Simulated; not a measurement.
**Simulated STM of Ir(111)-(√3×√3)R30°-Ce surface alloy**

What would an STM show on Ir(111)-(√3×√3)R30°-Ce surface alloy at several biases?

Main program and level: unnamed code; plane-wave DFT, PBE-D3(BJ), built-in PAW, in the first sound run; inputs show where later runs differ.

This is a report of a sequence of runs, with most program output left out.

## Step 1: Set-up

The cell holds 12 atoms: 11 Ir and 1 Ce. Its edges and angles: a = 4.703 Å, b = 4.703 Å, c = 24.959 Å, α = 90.0°, β = 90.0°, γ = 60.0°. Vacuum lies along c.

## Step 2: Relaxing the slab

The structure is relaxed first, because levels and dipoles at a surface follow the positions of the outer atoms.

The input, input.yaml:

```yaml
crystal:
  lattice:
    - [4.7030203061, 0.0, 0.0]
    - [2.3515101531, 4.0729350596, 0.0]
    - [0.0, 0.0, 24.9590751011]
  atoms:
    - { symbol: Ir, position: [0.0, 0.0, 0.3405574912] }
    - { symbol: Ir, position: [0.33333333, 0.33333333, 0.3405574912] }
    - { symbol: Ir, position: [0.66666667, 0.66666667, 0.3405574912] }
    - { symbol: Ir, position: [0.0, 0.66666667, 0.4293839011] }
    - { symbol: Ir, position: [0.33333333, 0.0, 0.4293839011] }
    - { symbol: Ir, position: [0.66666667, 0.33333333, 0.4293839011] }
    - { symbol: Ir, position: [0.0, 0.33333333, 0.5182103109] }
    - { symbol: Ir, position: [0.33333333, 0.66666667, 0.5182103109] }
    - { symbol: Ir, position: [0.66666667, 0.0, 0.5182103109] }
    - { symbol: Ir, position: [0.0, 0.0, 0.6070367207] }
    - { symbol: Ir, position: [0.33333333, 0.33333333, 0.6070367207] }
    - { symbol: Ce, position: [0.66666667, 0.66666667, 0.6594425088] }
kpoints:
  mp_grid: { grid: [7, 7, 1] }
hamiltonian:
  xc: pbe
  dispersion: d3bj
scf:
  occupations: { method: fermi_dirac, width: 0.1 }
  convergence: { dr2_threshold: 1.0e-08 }
efield:
  axis: 3
  dipole_correction: true
  ramp_position: 0.97
  ramp_width: 0.06
relax:
  f_tol: 0.015
  max_steps: 90
  constraints: [{ sites: [0, 1, 2, 3, 4, 5] }]
output:
  write_potential: true
  write_density: true
  volumetric_format: npy
```

Launch:

```bash
$ dft run input.yaml --threads 4 --pin off --max-ram 6144MiB --backend cpu --events-out ev --progress --plain --runs-dir out
```

Wall time 54 s (4 threads of Intel Xeon Platinum 8375C at 2.90GHz (Ice Lake), shared host); peak memory 1.6 GiB.

This run has no spin polarisation, although Ce can carry a moment.

Relaxation path:

```tsv
step	energy less that of the first step (eV)	largest force component (eV/Å)
1	0.0000	1.4209
2	-0.2286	0.7837
3	-0.3376	0.2905
4	-0.3498	0.0399
5	-0.3501	0.0026
```

The run keeps the 6 symmetry operations that it works with, so distortions that break them were not tested.

The atoms that moved most (Å):

```tsv
atom	dx	dy	dz	length
Ce12	0.000	0.000	-0.477	0.477
Ir11	0.000	0.000	-0.064	0.064
Ir10	0.000	0.000	-0.064	0.064
Ir9	-0.011	-0.020	-0.010	0.025
Ir8	0.023	0.000	-0.010	0.025
Ir7	-0.011	0.020	-0.010	0.025
```

Numbers from this step:

| Property | Result |
| --- | --- |
| energy at zero smearing | -137867.7267 eV |
| work function, upper face | 2.531 eV |
| work function, lower face | 5.500 eV |
| dipole along the normal | 0.3143 e·Å |
| step between the vacuum levels | -2.969 eV |

The relaxation took 5 steps and lowered the energy by 0.35 eV; the largest force on the free atoms ends at 0.0026 eV/Å.

The work function of the upper face is 2.53 eV.

## Step 3: Band densities for the images

This step: plane-wave DFT, PBE-D3(BJ), built-in PAW; Tersoff-Hamann images.

In the Tersoff-Hamann model the current follows the density of the states between the Fermi level and the bias, at the tip's place. That density is a faint tail, so the mesh is dense, empty bands are added and converged tightly, and narrow windows give the spectrum.

The input, input.yaml:

```yaml
crystal:
  lattice:
    - [4.7030203061, 0.0, 0.0]
    - [2.3515101531, 4.0729350596, 0.0]
    - [0.0, 0.0, 24.9590751011]
  atoms:
    - { symbol: Ir, position: [0.0, 0.0, 0.3405574912] }
    - { symbol: Ir, position: [0.3333333333, 0.3333333333, 0.3405574912] }
    - { symbol: Ir, position: [0.6666666667, 0.6666666667, 0.3405574912] }
    - { symbol: Ir, position: [1.7e-09, 0.6666666667, 0.4293839011] }
    - { symbol: Ir, position: [0.3333333317, 1.7e-09, 0.4293839011] }
    - { symbol: Ir, position: [0.6666666667, 0.3333333317, 0.4293839011] }
    - { symbol: Ir, position: [-0.0048045352, 0.3381378685, 0.51780178] }
    - { symbol: Ir, position: [0.3381378685, 0.6666666667, 0.51780178] }
    - { symbol: Ir, position: [0.6666666667, -0.0048045352, 0.51780178] }
    - { symbol: Ir, position: [0.0, 0.0, 0.6044695563] }
    - { symbol: Ir, position: [0.3333333333, 0.3333333333, 0.6044695563] }
    - { symbol: Ce, position: [0.6666666667, 0.6666666667, 0.6403373355] }
kpoints:
  mp_grid: { grid: [18, 18, 1] }
hamiltonian:
  xc: pbe
  dispersion: d3bj
scf:
  occupations: { method: fermi_dirac, width: 0.05 }
  convergence: { dr2_threshold: 1.0e-09 }
  n_extra_bands: 25
efield:
  axis: 3
  dipole_correction: true
  ramp_position: 0.97
  ramp_width: 0.06
output:
  band_densities:
    - { e_range: [-0.1, 0] }
    - { e_range: [-0.5, 0] }
    - { e_range: [-1.0, 0] }
    - { e_range: [0, 0.1] }
    - { e_range: [0, 0.5] }
    - { e_range: [0, 1.0] }
    - { e_range: [-2.0, -1.8] }
    - { e_range: [-1.8, -1.6] }
    - { e_range: [-1.6, -1.4] }
    - { e_range: [-1.4, -1.2] }
    - { e_range: [-1.2, -1.0] }
    - { e_range: [-1.0, -0.8] }
    - { e_range: [-0.8, -0.6] }
    - { e_range: [-0.6, -0.4] }
    - { e_range: [-0.4, -0.2] }
    - { e_range: [-0.2, 0.0] }
    - { e_range: [0.0, 0.2] }
    - { e_range: [0.2, 0.4] }
    - { e_range: [0.4, 0.6] }
    - { e_range: [0.6, 0.8] }
    - { e_range: [0.8, 1.0] }
    - { e_range: [1.0, 1.2] }
    - { e_range: [1.2, 1.4] }
    - { e_range: [1.4, 1.6] }
    - { e_range: [1.6, 1.8] }
    - { e_range: [1.8, 2.0] }
  band_residual_tolerance: 0.0001
  dos: { projected: true, e_range: [-5, 4] }
  write_potential: true
  write_density: true
  volumetric_format: npy
```

It took 2 min on 4 threads; peak memory 3 GiB.

This step gave:

```yaml
energy_at_zero_smearing: -137867.7564 eV
work_function_upper_face: 2.528 eV
work_function_lower_face: 5.514 eV
dipole_along_the_normal: 0.3161 e·Å
decay_constant_at_minus_0p1_v: 0.9818 Å⁻¹
decay_constant_at_minus_0p5_v: 0.9483 Å⁻¹
decay_constant_at_minus_1_v: 0.9451 Å⁻¹
decay_constant_at_plus_0p1_v: 0.9381 Å⁻¹
decay_constant_at_plus_0p5_v: 0.8674 Å⁻¹
decay_constant_at_plus_1_v: 0.6845 Å⁻¹
step_between_the_vacuum_levels: -2.986 eV
```

Tip height over the top atom over a1 and a2. Constant current at the density 1.234e-05 e/Å^3, sample bias +0.1 V.

Ten even steps from '0' (3.24 Å) to '9' (3.60 Å):
```
9998754345667889
9998764323456678
8899865311234567
7888876420012345
5788886531000134
5678887642000123
5678988653101234
6788998764212345
6789999875333456
7889999986544566
8889999987655667
8889999998777778
9888889999888888
9988778888888899
9988766778888999
9998755566788999
```
Columns: a1 from 0 to 0.938; rows upwards: a2 from 0 to 0.938.

Tip height over the top atom over a1 and a2. Constant current at the density 7.357e-06 e/Å^3, sample bias -0.1 V.

Values in Å, 16 rows by 16 columns:
```
3.58 3.58 3.57 3.54 3.51 3.47 3.44 3.42 3.42 3.43 3.45 3.48 3.50 3.52 3.55 3.57
3.56 3.57 3.57 3.55 3.52 3.47 3.43 3.39 3.38 3.38 3.40 3.43 3.46 3.49 3.52 3.54
3.54 3.56 3.56 3.55 3.52 3.49 3.44 3.39 3.36 3.35 3.35 3.38 3.40 3.44 3.47 3.51
3.51 3.53 3.55 3.55 3.53 3.50 3.46 3.40 3.36 3.33 3.32 3.33 3.36 3.39 3.43 3.47
3.48 3.51 3.54 3.54 3.54 3.51 3.48 3.43 3.38 3.33 3.31 3.31 3.33 3.36 3.39 3.44
3.46 3.50 3.53 3.54 3.54 3.53 3.50 3.45 3.40 3.35 3.32 3.31 3.32 3.35 3.38 3.42
3.46 3.49 3.53 3.55 3.55 3.54 3.52 3.48 3.43 3.38 3.35 3.33 3.33 3.35 3.38 3.42
3.46 3.50 3.53 3.55 3.57 3.56 3.54 3.51 3.46 3.42 3.38 3.36 3.36 3.38 3.40 3.43
3.48 3.51 3.54 3.56 3.58 3.58 3.56 3.54 3.50 3.46 3.42 3.39 3.39 3.40 3.43 3.45
3.50 3.52 3.54 3.56 3.58 3.59 3.58 3.56 3.53 3.49 3.46 3.44 3.43 3.44 3.46 3.48
3.51 3.53 3.54 3.56 3.58 3.59 3.59 3.58 3.55 3.53 3.50 3.48 3.47 3.47 3.49 3.50
3.53 3.54 3.54 3.55 3.57 3.58 3.58 3.58 3.57 3.55 3.53 3.51 3.51 3.51 3.52 3.52
3.55 3.55 3.54 3.54 3.55 3.55 3.56 3.56 3.56 3.55 3.54 3.54 3.53 3.54 3.54 3.55
3.57 3.56 3.55 3.54 3.53 3.53 3.53 3.54 3.54 3.54 3.54 3.54 3.55 3.56 3.56 3.57
3.58 3.57 3.56 3.53 3.51 3.50 3.49 3.50 3.51 3.52 3.53 3.54 3.55 3.56 3.57 3.58
3.59 3.58 3.56 3.54 3.51 3.48 3.46 3.46 3.46 3.48 3.50 3.51 3.53 3.55 3.57 3.58
```
Columns: a1 from 0 to 0.938; rows upwards: a2 from 0 to 0.938.

Tip height over the top atom over a1 and a2. Constant current at the density 4.970e-05 e/Å^3, sample bias -0.5 V.

Values in Å, 16 rows by 16 columns:
```
3.56 3.56 3.55 3.54 3.51 3.49 3.46 3.45 3.45 3.45 3.46 3.48 3.50 3.52 3.54 3.55
3.55 3.56 3.55 3.54 3.52 3.49 3.46 3.43 3.42 3.42 3.43 3.44 3.47 3.49 3.52 3.54
3.53 3.54 3.54 3.54 3.52 3.49 3.46 3.43 3.40 3.39 3.39 3.41 3.43 3.46 3.49 3.51
3.51 3.53 3.54 3.54 3.52 3.50 3.47 3.43 3.40 3.37 3.37 3.38 3.40 3.43 3.46 3.49
3.49 3.52 3.53 3.53 3.53 3.51 3.48 3.44 3.41 3.38 3.36 3.36 3.37 3.40 3.43 3.46
3.48 3.51 3.52 3.53 3.53 3.52 3.50 3.46 3.43 3.39 3.37 3.36 3.37 3.39 3.42 3.45
3.48 3.50 3.52 3.54 3.54 3.53 3.51 3.49 3.45 3.42 3.39 3.37 3.38 3.39 3.42 3.45
3.48 3.50 3.53 3.54 3.55 3.54 3.53 3.51 3.48 3.45 3.42 3.40 3.40 3.41 3.43 3.45
3.49 3.51 3.53 3.55 3.56 3.56 3.55 3.53 3.50 3.48 3.45 3.43 3.43 3.43 3.44 3.46
3.50 3.51 3.53 3.55 3.56 3.56 3.56 3.55 3.53 3.50 3.48 3.46 3.46 3.46 3.47 3.48
3.51 3.52 3.53 3.54 3.56 3.56 3.56 3.56 3.54 3.52 3.51 3.49 3.49 3.49 3.49 3.50
3.52 3.53 3.53 3.54 3.55 3.56 3.56 3.56 3.55 3.54 3.52 3.52 3.51 3.51 3.52 3.52
3.54 3.54 3.53 3.53 3.54 3.54 3.55 3.55 3.54 3.54 3.53 3.53 3.53 3.53 3.54 3.54
3.55 3.54 3.54 3.53 3.52 3.52 3.53 3.53 3.53 3.53 3.53 3.53 3.54 3.54 3.55 3.55
3.56 3.56 3.54 3.53 3.52 3.51 3.50 3.50 3.51 3.51 3.52 3.53 3.54 3.54 3.56 3.56
3.56 3.56 3.55 3.53 3.51 3.49 3.48 3.48 3.48 3.49 3.50 3.51 3.52 3.54 3.55 3.56
```
Columns: a1 from 0 to 0.938; rows upwards: a2 from 0 to 0.938.

Tip height over the top atom over a1 and a2. Constant current at the density 1.436e-04 e/Å^3, sample bias -1 V.

Values in Å, 16 rows by 16 columns:
```
3.57 3.57 3.56 3.54 3.52 3.49 3.46 3.44 3.43 3.43 3.44 3.47 3.49 3.52 3.54 3.56
3.56 3.57 3.56 3.54 3.52 3.49 3.45 3.42 3.40 3.39 3.40 3.42 3.45 3.49 3.52 3.54
3.54 3.56 3.56 3.54 3.52 3.49 3.45 3.40 3.37 3.35 3.35 3.37 3.40 3.45 3.49 3.52
3.52 3.54 3.55 3.54 3.52 3.49 3.45 3.40 3.36 3.32 3.31 3.32 3.36 3.40 3.45 3.49
3.50 3.53 3.54 3.54 3.53 3.50 3.47 3.42 3.37 3.32 3.29 3.29 3.32 3.37 3.42 3.46
3.49 3.52 3.54 3.55 3.54 3.52 3.49 3.44 3.40 3.35 3.31 3.29 3.31 3.35 3.40 3.44
3.48 3.51 3.54 3.55 3.55 3.54 3.51 3.48 3.43 3.39 3.35 3.32 3.32 3.35 3.39 3.43
3.47 3.51 3.54 3.55 3.56 3.55 3.54 3.51 3.47 3.43 3.40 3.37 3.36 3.37 3.40 3.43
3.48 3.51 3.54 3.56 3.57 3.57 3.56 3.54 3.51 3.48 3.44 3.42 3.40 3.40 3.42 3.44
3.49 3.51 3.54 3.56 3.57 3.57 3.57 3.56 3.54 3.51 3.49 3.46 3.45 3.45 3.45 3.47
3.50 3.52 3.54 3.55 3.57 3.57 3.57 3.57 3.55 3.54 3.52 3.50 3.49 3.49 3.49 3.49
3.52 3.53 3.54 3.55 3.56 3.57 3.57 3.57 3.56 3.55 3.54 3.53 3.52 3.52 3.52 3.52
3.54 3.54 3.54 3.55 3.55 3.55 3.56 3.56 3.55 3.55 3.55 3.54 3.54 3.54 3.54 3.54
3.56 3.56 3.55 3.54 3.54 3.54 3.54 3.54 3.54 3.54 3.54 3.54 3.55 3.56 3.56 3.56
3.57 3.57 3.56 3.54 3.53 3.52 3.51 3.51 3.51 3.51 3.52 3.53 3.54 3.56 3.57 3.57
3.58 3.57 3.56 3.54 3.52 3.50 3.49 3.48 3.47 3.48 3.49 3.50 3.52 3.54 3.56 3.57
```
Columns: a1 from 0 to 0.938; rows upwards: a2 from 0 to 0.938.

Density over a1 and a2. Constant height 3.5 Å over the top atom, sample bias -1 V.

Ten even steps from '_' (1.02 × 1e-4 e/Å³) to '@' (1.66 × 1e-4 e/Å³):
```
@@@@@@%%##**++==----==++**##%%@@
@@@@@@%%##++==--::::::--==++##%%
%%%%@@%%##++==::........--==++##
##%%%%%%##**==--..______..::==**
**##%%%%##**++--..________..--++
++##%%%%%%##++==::..______..::==
++**%%%%%%%%##++--::..____..::--
++**%%%%@@%%%%**++--::......::--
++**%%@@@@@@@@%%**++==--::----==
++##%%@@@@@@@@@@%%**++++======++
**##%%%%@@@@@@@@%%%%##****++++**
####%%%%@@@@@@@@@@%%%%##########
%%%%%%%%%%%%@@@@%%%%%%%%%%%%%%%%
@@@@%%%%%%%%%%%%%%%%%%%%%%%%@@@@
@@@@%%%%####******######%%@@@@@@
@@@@@@%%##**++++++++++**##%%@@@@
```
Columns: a1 from 0 to 0.938; rows upwards: a2 from 0 to 0.938.

Local density of states 4 A over the top atom against energy, zero at the Fermi level; values in e/(Å³ eV):

```tsv
energy (eV)	mean over the cell	over Ce (atom 12)	over Ir (atom 10)
-1.90	6.2e-6	5.8e-6	6.5e-6
-1.70	1.7e-5	9.2e-6	2.1e-5
-1.50	4.6e-5	3.0e-5	5.3e-5
-1.30	1.9e-5	8.9e-6	2.3e-5
-1.10	3.6e-5	2.0e-5	4.4e-5
-0.90	3.7e-5	2.3e-5	4.5e-5
-0.70	1.1e-4	9.0e-5	1.3e-4
-0.50	5.7e-5	4.5e-5	6.3e-5
-0.30	3.6e-5	3.2e-5	3.9e-5
-0.10	3.7e-5	2.7e-5	4.3e-5
-0.05	2.8e-5	2.2e-5	3.1e-5
0.05	4.8e-5	3.6e-5	5.5e-5
0.10	4.3e-5	3.5e-5	4.8e-5
0.30	4.2e-5	3.5e-5	4.6e-5
0.50	1.6e-4	1.8e-4	1.5e-4
0.70	9.0e-4	9.5e-4	8.7e-4
0.90	5.7e-4	5.7e-4	5.6e-4
1.10	6.8e-4	7.0e-4	6.7e-4
1.30	0.00480	0.00524	0.00459
1.50	0.00386	0.00430	0.00365
1.70	0.00472	0.00532	0.00443
1.90	0.00320	0.00403	0.00281
```

States from 0 to 1 eV. Planar mean of the window's density against height over the top atom:

```tsv
height over the top atom (Å)	planar mean of the window's density (e/Å³)
1.50	0.0126
1.75	0.00791
2.00	0.00530
2.25	0.00365
2.50	0.00257
2.75	0.00183
3.00	0.00131
3.25	9.4e-4
3.50	6.7e-4
3.75	4.8e-4
4.00	3.4e-4
4.25	2.4e-4
4.50	1.7e-4
4.75	1.2e-4
5.00	8.4e-5
5.25	5.9e-5
5.50	4.1e-5
5.75	2.8e-5
6.00	2.0e-5
6.25	1.4e-5
6.50	9.4e-6
6.75	6.5e-6
7.00	4.4e-6
```

Projected DOS per atom over height of the atomic layer and energy from the Fermi level. Layers: Ir3 Ir3 Ir3 Ir2 Ce from below.

Values in states/eV, 22 rows by 5 columns, each cell a mean:
```
 0.2  0.2  0.2  0.2  2.0
 0.2  0.2  0.2  0.1  1.0
 0.2  0.2  0.2  0.2  1.7
 0.2  0.2  0.3  0.3  1.9
 0.3  0.3  0.4  0.3  2.2
 0.4  0.3  0.4  0.5  1.8
 0.6  0.5  0.8  0.8  2.8
 1.0  1.5  1.3  1.2 14.9
 1.4  1.3  1.0  0.6 13.6
 1.4  1.2  0.9  0.7  2.2
 1.3  1.0  1.0  1.0  1.5
 1.2  0.9  1.0  1.3  1.4
 1.6  1.1  1.1  1.5  1.0
 1.3  0.7  1.2  1.6  1.2
 1.3  0.9  1.0  1.7  0.9
 1.3  0.8  0.8  1.5  1.0
 2.0  1.1  1.1  1.6  0.5
 1.9  1.3  1.5  1.4  0.3
 1.7  1.6  1.5  1.7  0.5
 1.1  1.2  0.9  1.3  0.3
 0.8  1.2  1.2  1.4  0.3
 0.9  1.0  1.3  1.6  0.4
```
Columns: height of the atomic layer (Å) from 8.5 to 16.0 (not evenly spaced); rows upwards: energy from the Fermi level (eV) from -4.97 to 3.92.

Band density in the ca plane at fractional y = 0.667, with atoms of Ir and Ce within 0.2 Å of it.

Values in units of 1e-2 Å⁻³, 7 rows by 16 columns, each cell a mean:
```
0.3 0.3 0.7 2.7 0.5 0.1 0.1 0.1 0.2 0.1 0.0 0.0 0.0 0.0 0.0 0.0
1.4 1.6 0.3 0.6 0.1 0.1 0.1 0.2 2.7 0.8 0.0 0.0 0.0 0.0 0.0 0.0
1.6 2.5 0.3 0.1 0.0 0.2 0.1 0.2 4.8 1.3 0.0 0.0 0.0 0.0 0.0 0.0
0.3 0.9 0.1 0.2 0.2 1.6 0.6 0.1 0.5 0.4 0.0 0.0 0.0 0.0 0.0 0.0
0.1 0.1 0.0 0.1 0.4 2.1 1.1 0.1 0.1 0.1 0.0 0.0 0.0 0.0 0.0 0.0
0.1 0.1 0.3 1.2 0.3 1.3 0.6 0.1 0.1 0.1 0.0 0.0 0.0 0.0 0.0 0.0
0.1 0.1 0.7 2.7 0.4 0.1 0.1 0.1 0.2 0.1 0.0 0.0 0.0 0.0 0.0 0.0
```
Columns run along c (16.0 Å, from fractional 0.30 to 0.94 of the cell), rows up along a (4.7 Å). Atoms in or near the plane, at fractional coordinates: Ir at (0.34, 0.67), Ir at (0.43, 0.00), Ir at (0.52, 0.34), Ce at (0.64, 0.67).

Band density in the ca plane at fractional y = 0.667, with atoms of Ir and Ce within 0.2 Å of it.

Ten steps, logarithmic in the rise over the least value, from '0' (0.00 Å⁻³) to '9' (0.50 Å⁻³), each cell a mean:
```
12221136777521111111223321100000000000000000
34554235667521222211223433210000000000000000
46776522333211222221125775310000000000000000
57778730111001111111247997200000000000000000
57777631111101222221237996310000000000000000
35566421222113554432235554310000000000000000
22333211221125777643222222210000000000000000
11111101111036777643222211100000000000000000
12121101221136777532112221100000000000000000
22222124554324566421112221100000000000000000
22221136777522334211122221100000000000000000
11111135777521122111223321100000000000000000
```
Columns run along c (16.0 Å, from fractional 0.30 to 0.94 of the cell), rows up along a (4.7 Å). Atoms in or near the plane, at fractional coordinates: Ir at (0.34, 0.67), Ir at (0.43, 0.00), Ir at (0.52, 0.34), Ce at (0.64, 0.67).

Band density in the ca plane at fractional y = 0.667, with atoms of Ir and Ce within 0.2 Å of it.

Ten steps, logarithmic in the rise over the least value, from '0' (0.00 × 1e-1 Å⁻³) to '9' (8.09 × 1e-1 Å⁻³), each cell a mean:
```
22322236777631122112233332210000000000000000
35654334667522232222223443210000000000000000
57877632344211222222235776310000000000000000
67888731121101111221247997310000000000000000
57788631122112222222247996310000000000000000
45677521222124665432235664310000000000000000
33444311221136877643223222210000000000000000
22222111211136777643222222110000000000000000
22222112222136778642122222110000000000000000
23332224554324667531112332210000000000000000
22332236777522344311223332210000000000000000
22221236777631122111233332210000000000000000
```
Columns run along c (16.0 Å, from fractional 0.30 to 0.94 of the cell), rows up along a (4.7 Å). Atoms in or near the plane, at fractional coordinates: Ir at (0.34, 0.67), Ir at (0.43, 0.00), Ir at (0.52, 0.34), Ce at (0.64, 0.67).

By hand: a state at energy E under a flat barrier decays with κ = 0.512 √(barrier in eV) Å⁻¹. For the window at +0.1 V the mean barrier is 2.53 − (+0.05) = 2.48 eV, so κ = 0.81 Å⁻¹ for states at the zone centre; the fit gives 0.94 Å⁻¹. It is larger, as for states with momentum along the surface, which decay faster.

Over the biases and setpoints the corrugation runs from 0.093 to 0.37 Å.

## Step 4: Varying the input

A run with a changed input: it repeats the earlier run that gave the images with kpoints.mp_grid.grid from [18, 18, 1] to [4, 4, 1]; its output block differs too.

input.yaml, the sections that differ from step 3:

```yaml
kpoints:
  mp_grid: { grid: [4, 4, 1] }
output:
  band_densities: [{ e_range: [-0.5, 0] }, { e_range: [0, 0.5] }]
  write_potential: true
  write_density: true
  volumetric_format: npy
# crystal, hamiltonian, scf, efield: as in step 3
```

Run time: 8.1 s. Hardware: 4 threads; peak memory 1.3 GiB.

```tsv
quantity	this run	earlier run	difference
work function, upper face (eV)	2.492	2.528	-0.035
work function, lower face (eV)	5.515	5.514	1.0e-3
dipole along the normal (e·Å)	0.3200	0.3161	0.0038
decay constant at -0.5 V (Å⁻¹)	0.9124	0.9483	-0.036
corrugation at -0.5 V, setpoint from 3.5 Å (Å)	0.02114	0.2099	-0.19
decay constant at +0.5 V (Å⁻¹)	0.8400	0.8674	-0.027
corrugation at +0.5 V, setpoint from 3.5 Å (Å)	0.2020	0.1571	0.045
```

What moves beyond 0.01 in its unit (for the dipole 0.5 % and 5e-5 e·Å, for corrugations under 0.1 Å a tenth of their size): corrugation at -0.5 V, setpoint from 3.5 Å (-0.189 Å), corrugation at +0.5 V, setpoint from 3.5 Å (+0.0449 Å), decay constant at -0.5 V (-0.0359 Å⁻¹), work function, upper face (-0.0352 eV) and decay constant at +0.5 V (-0.0274 Å⁻¹), among others.

The change shows in the results, which are not taken further.

(Part 1 of 2 ends here.)

[Logs are printed without paths, hosts, clocks, repeated set-up lines and the standing remarks that a program may print on its own settings, such as how far it seeks lower states.]

[Hosts, paths, dates, database ids (printed as entryN), source tags and the programs' standing remarks are cut or masked in the printed files.]
